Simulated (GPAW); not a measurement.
## Ga chain with an H atom on top of one atom: current against bias, fitted and tested on a withheld row

System: Ga chain with an H atom on top of one atom, 13 Ga and 1 H in the cell. Cell as run: a = 9.000, b = 9.000, c = 33.150 Å, angles 90.0, 90.0, 90.0°, 14 atoms. From the study “A Ga chain with an H atom on top of one atom: relaxation, then transmission at several levels”.

Method: GPAW LCAO, PAW setups; relaxation of the junction within the symmetry of its start, lead ends held; GPAW LCAO, PAW setups; Landauer transmission from Green's functions with principal layers (ASE), zero bias (GPAW 26.7.0). Settings shared by all rows: DZP basis, PBE, grid spacing 0.2 Å, smearing width 0.1 eV, energies (-2, 2, 0.025) eV, broadening 0.0001 eV, 1×1×3 SCF mesh, 15 k-points along the leads, period 7.65 Å, temperature 300 K. The leads kept an estimated spacing and the cell its length, so the junction may be under some tension or compression. The geometry comes from the orbital basis, which tends to overbind, and kept the symmetry of the start, so a structure of lower symmetry may lie lower. The currents use the zero-bias T(E) throughout, which holds only while the bias is small against the distance to the nearest feature.

Current through one cell, from the zero-bias transmission. not self-consistent under bias; the bias window is split evenly.

Results; the value marked ? is withheld:

| bias (V) | current (μA) |
| --- | --- |
| 0.1 | 16.4 |
| 0.2 | 32.8 |
| 0.5 | 80.3 |
| 1 | 143.2 |
| 1.5 | ? |
| 2 | 267.5 |

**Question.** Fit the rows given and predict the current at bias = 1.5 V.

**Law.** With a transmission fixed at zero bias and a window split evenly, the current is odd in the bias: the first term is the conductance and the next ones follow the change of the transmission across the window. In symbols, I = c1 V + c3 V³ + c5 V⁵, with current in μA.

**Fit.** Least squares on 5 rows gives c1 = 166.952, c3 = -28.851 and c5 = 5.1377.

| bias (V) | computed | fit | computed − fit |
| --- | --- | --- | --- |
| 0.1 | 16.4 | 16.67 | -0.27 |
| 0.2 | 32.8 | 33.16 | -0.36 |
| 0.5 | 80.3 | 80.03 | 0.27 |
| 1 | 143.2 | 143.24 | -0.04 |
| 2 | 267.5 | 267.50 | 0.00 |

In this fit the linear term is a conductance of 2.15 G₀ (G₀ = 77.48 μS).

**Prediction.** At bias = 1.5 V the law predicts 192.07 μA. The computed value is 205.0 μA, 12.93 above the prediction (6.7 % of it). The row lies between fitted rows, so this is an interpolation. The miss is 55 times the rms residual of the fit, 0.23.

So the prediction fails: the law follows the fitted rows but not this one.

The run (GPAW, transmission, PBE, LCAO, Ga13H, 14 atoms, k-mesh 1×1×3, basis dzp, transverse mesh 1×1) took 50 s on 1 thread of Arm Neoverse V1, shared host.

[Hosts, paths, dates, database ids (printed as entryN), source tags and the programs' standing remarks are cut or masked in the printed files.]
